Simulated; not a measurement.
## One crystal, many levels of theory: BP (honeycomb monolayer)

Which level of theory is worth its cost for the gap of BP (honeycomb monolayer)?

Method: density functionals, hybrids and G0W0, plane waves, PAW.

Report form: the programs' logs are mostly left out.

In doubt: masses and optical values from hybrid runs of this build are listed as unsure (step 6), which bears on the screening that GW takes from such a start.

## 1. Starting point

The cell holds 2 atoms: 1 B and 1 P. Its edges and angles: a = 3.213 Å, b = 3.213 Å, c = 23.200 Å, α = 90.0°, β = 90.0°, γ = 120.0°. Vacuum lies along c.

Coordinates:

```cif
data_structure
_symmetry_space_group_name_H-M 'P 1'
_symmetry_Int_Tables_number 1
_cell_length_a 3.2134
_cell_length_b 3.2134
_cell_length_c 23.2000
_cell_angle_alpha 90.000
_cell_angle_beta 90.000
_cell_angle_gamma 120.000
_cell_volume 207.47
loop_
_atom_site_label
_atom_site_type_symbol
_atom_site_fract_x
_atom_site_fract_y
_atom_site_fract_z
_atom_site_occupancy
B1 B 0.33333 0.66667 0.50000 1
P2 P 0.66667 0.33333 0.50000 1
```

The structure was relaxed with PBE. The runs that relaxed it are not among those shown. The Coulomb interaction is cut off across the vacuum.

## 2. PBE on the 9×9×1 mesh

The cheap functional maps the bands first; the places of the edges decide which points the dearer methods must see.

This step: DFT, PBE, plane waves, PAW; PAW set soft_1.

input.yaml reads:

```yaml
crystal:
  lattice:
    - [3.2134492997, 0.0, 0.0]
    - [-1.6067246498, 2.7829287273, 0.0]
    - [0.0, 0.0, 23.2]
  atoms:
    - { symbol: B, position: [0.3333333333, 0.6666666667, 0.4999992744] }
    - { symbol: P, position: [0.6666666667, 0.3333333333, 0.5000007256] }
  periodic: [true, true, false]
kpoints:
  mp_grid: { grid: [9, 9, 1] }
  band_path:
    path:
      - [0, 0, 0]
      - [0.5, 0, 0]
      - [0.3333333333333, 0.3333333333333, 0]
      - [0, 0, 0]
    npoints: 10
hamiltonian:
  xc: pbe
  pseudopotentials: { kind: paw, paw: { folder: soft_1 } }
scf:
  occupations: { method: fermi_dirac, width: 0.02 }
  n_extra_bands: 4
output:
  eigenvalues: true
  write_density: true
  write_potential: true
  elf: true
  volumetric_format: npy
```

Command:

```bash
$ dft run input.yaml --threads 4 --pin off --max-ram 17510MiB --backend cpu --events-out ev --progress --plain --runs-dir out
```

Elapsed: 2.5 s, on 4 threads of Arm Neoverse V1, shared host; peak memory 0.4 GiB.

Numbers from this step:

```yaml
filled_bands: 4
gap: 0.8926 eV
valence_top_at: K
conduction_bottom_at: K
least_direct_gap: 0.8926 eV
cell_height: 23.2 Å
thickness_between_outer_atoms: 0 Å
ionisation_potential_top_face: 5.120 eV
electron_affinity_top_face: 4.228 eV
```

The gap is direct, at (0.333, 0.333, 0.000).

## 3. HSE06 on the 6×6×1 mesh

The screened hybrid is the usual rung above semilocal functionals: a quarter of exact exchange, cut off beyond a few ångström.

This step: DFT, HSE06, plane waves, PAW; PAW set soft_1.

input.yaml reads:

```yaml
crystal:
  lattice:
    - [3.2134492997, 0.0, 0.0]
    - [-1.6067246498, 2.7829287273, 0.0]
    - [0.0, 0.0, 23.2]
  atoms:
    - { symbol: B, position: [0.3333333333, 0.6666666667, 0.4999992744] }
    - { symbol: P, position: [0.6666666667, 0.3333333333, 0.5000007256] }
  periodic: [true, true, false]
kpoints:
  mp_grid: { grid: [6, 6, 1] }
  band_path:
    path: [[0.0, 0.0, 0.0], [0.5, 0.0, 0.0], [0.3333333333, 0.3333333333, 0.0]]
    npoints: 1
hamiltonian:
  xc: hse06
  pseudopotentials: { kind: paw, paw: { folder: soft_1 } }
scf:
  occupations: { method: fixed }
  n_extra_bands: 4
  convergence: { dr2_threshold: 1.0e-10 }
output:
  eigenvalues: true
```

Run time: 15 s. Hardware: 4 threads; peak memory 0.83 GiB.

This step gave:

| Quantity | Value |
| --- | --- |
| gap | 1.359 eV |
| valence top at | K |
| conduction bottom at | K |
| least direct gap | 1.359 eV |
| cell height | 23.2 Å |
| thickness between outer atoms | 0 Å |
| ionisation potential (top face) | 5.437 eV |
| electron affinity (top face) | 4.078 eV |
| exact-exchange fraction | 0.25 |

The gap stands +0.47 eV against PBE.

## 4. PBE0 on the 6×6×1 mesh

PBE0 differs from HSE06 by long-range exchange, so the pair shows what that tail is worth.

This step: DFT, PBE0, plane waves, PAW; PAW set soft_1.

input.yaml, as its differences from that of step 3:

```diff
@@ -15,3 +15,3 @@
 hamiltonian:
-  xc: hse06
+  xc: pbe0
   pseudopotentials: { kind: paw, paw: { folder: soft_1 } }
@@ -20,3 +20,2 @@
   n_extra_bands: 4
-  convergence: { dr2_threshold: 1.0e-10 }
 output:
```

The job ended after 14 s (4 threads; peak memory 0.82 GiB).

This step gave:

```
gap                             : 1.969 eV
valence top at                  : K
conduction bottom at            : K
least direct gap                : 1.969 eV
ionisation potential (top face) : 5.747 eV
electron affinity (top face)    : 3.778 eV
```

The gap stands +1.08 eV against PBE.

## 5. G0W0@PBE, 6×6×1 mesh, 402 empty bands, screening to 90 eV, PAW set soft_1 files

G0W0 replaces the xc potential by the self-energy, built once from these orbitals. Only a window of levels is corrected, while the sums run over the empty bands that the input names. This step takes PAW set soft_1 files.

This step: G0W0 on PBE, plane waves, PAW; PAW set soft_1.

input.yaml reads:

```yaml
crystal:
  lattice:
    - [3.2134492997, 0.0, 0.0]
    - [-1.6067246498, 2.7829287273, 0.0]
    - [0.0, 0.0, 23.2]
  atoms:
    - { symbol: B, position: [0.3333333333, 0.6666666667, 0.4999992744] }
    - { symbol: P, position: [0.6666666667, 0.3333333333, 0.5000007256] }
  periodic: [true, true, false]
kpoints:
  mp_grid: { grid: [6, 6, 1] }
hamiltonian:
  xc: pbe
  pseudopotentials: { kind: paw, paw: { folder: soft_1 } }
scf:
  occupations: { method: fixed }
  convergence: { dr2_threshold: 1.0e-10 }
gw:
  n_empty_bands: 402
  ecut_chi: 90.0
  qp_bands: [v2, c2]
  qp_kpoints: band_edges
  screening: { model: contour_deformation }
```

It took 91 s on 4 threads; peak memory 2.7 GiB; 5.8 min of CPU time.

This step gave:

```yaml
bands_summed: 406
plane_waves_in_the_screening_matrix: 425
g0w0_gap_on_the_mesh: 1.384 eV
k_of_the_valence_top: 0.3333, 0.3333, 0
k_of_the_conduction_bottom: 0.3333, 0.3333, 0
starting_gap_on_the_mesh: 0.8803 eV
least_direct_g0w0_gap_on_the_computed_points: 1.384 eV
```

The gap on the mesh goes from 0.88 eV to 1.38 eV, a correction of +0.50 eV. Between the two edge states, bare exchange in place of the xc potential would open the gap by 4.51 eV, and correlation takes back 4.00 eV.

## 6. G0W0@HSE06, 6×6×1 mesh, 186 empty bands, screening to 54 eV, PAW set soft_1 files

The same correction from a different start measures what one shot leaves open. Bands and cutoff are not those of the step before, so part of the change comes from them.

This step: G0W0 on HSE06, plane waves, PAW; PAW set soft_1.

input.yaml, the sections that differ from step 5:

```yaml
hamiltonian:
  xc: hse06
  pseudopotentials: { kind: paw, paw: { folder: soft_1 } }
scf:
  occupations: { method: fixed }
gw:
  n_empty_bands: 186
  ecut_chi: 54.0
  qp_bands: [v2, c2]
  qp_kpoints: band_edges
  screening: { model: contour_deformation }
# crystal, kpoints: as in step 5
```

The job ended after 75 s (4 threads; peak memory 0.89 GiB; 4.3 min of CPU time).

Numbers from this step:

```yaml
bands_summed: 190
plane_waves_in_the_screening_matrix: 165
g0w0_gap_on_the_mesh: 1.833 eV
k_of_the_valence_top: 0.3333, 0.3333, 0
k_of_the_conduction_bottom: 0.3333, 0.3333, 0
starting_gap_on_the_mesh: 1.359 eV
least_direct_g0w0_gap_on_the_computed_points: 1.833 eV
```

Against the run with 6×6×1 mesh, 402 empty bands, screening to 90 eV, PAW set soft_1 files on PBE, the gap moves by +0.45 eV, while the start moved by +0.48 eV.

## 7. The ladder

Times are wall times on 4 threads of Arm Neoverse V1, shared host, good to a factor of about two. G0W0 rows are gaps on the mesh, lowered by the amount that the mesh misses the start's edges, a rough step that assumes the same correction there, and left as they are where G0W0 moved an edge. Each GW time includes its own self-consistent start, and the row with a band path holds that path's cost.

| level | mesh | empty bands, cutoff | gap (eV) | least direct gap (eV) | time |
| --- | --- | --- | --- | --- | --- |
| PBE | 9×9×1 | - | 0.89 | 0.89 | 2.5 s |
| HSE06 | 6×6×1 | - | 1.36 | 1.36 | 15 s |
| PBE0 | 6×6×1 | - | 1.97 | 1.97 | 14 s |
| G0W0@PBE | 6×6×1 | 402, 90 eV | 1.38 | - | 91 s |
| G0W0@HSE06 | 6×6×1 | 186, 54 eV | 1.83 | - | 75 s |

## 8. Results

```json
{
 "PBE": "0.89 eV",
 "HSE06": "1.36 eV",
 "PBE0": "1.97 eV",
 "G0W0@PBE": "1.38 eV (406 bands)",
 "G0W0@HSE06": "1.83 eV (190 bands)",
 "how G0W0 is read": "gap on the mesh, lowered by the amount that the mesh misses the start's edges, a rough step that assumes the same correction there",
 "known limits": "not at the basis limit; coarse mesh for a sheet"
}
```

**Reading.** The lowest rung within 0.25 eV of G0W0@PBE is HSE06 (1.36 eV), though that yardstick moves with the start of G0W0. Of the functionals, HSE06 lies nearest G0W0@PBE (−0.03 eV), at 0.16 times its time. The G0W0 values span 0.45 eV over their starting points, which themselves span 0.48 eV; the highest and lowest are at different counts of bands, so the spread is not like for like. PBE0 lies 0.61 eV above HSE06, from the long-range exchange that HSE06 screens away. The G0W0 rows differ in bands and cutoff, so their differences hold a basis part of either sign. Bands and cutoff are finite, so the gap is not at the basis limit. The miss can reach some tenths of an eV and take either sign; the mesh is an error of its own. The mesh in the plane is coarse for a sheet; gap and any exciton binding can still move on denser ones.

[Paths, hosts, dates, memory and timing lines, banners, echoed tables and standing remarks are left out of the program output.]

[Logs are printed without paths, hosts, clocks, repeated set-up lines and the standing remarks that a program may print on its own settings, such as how far it seeks lower states.]

[Runs of the session that timed out or met a known fault of the program may be left out.]

[Cells called generated may have been cut or substituted from an entry of the Crystallography Open Database or the Materials Project.]

[Hosts, paths, dates, database ids (printed as entryN), source tags and the programs' standing remarks are cut or masked in the printed files.]
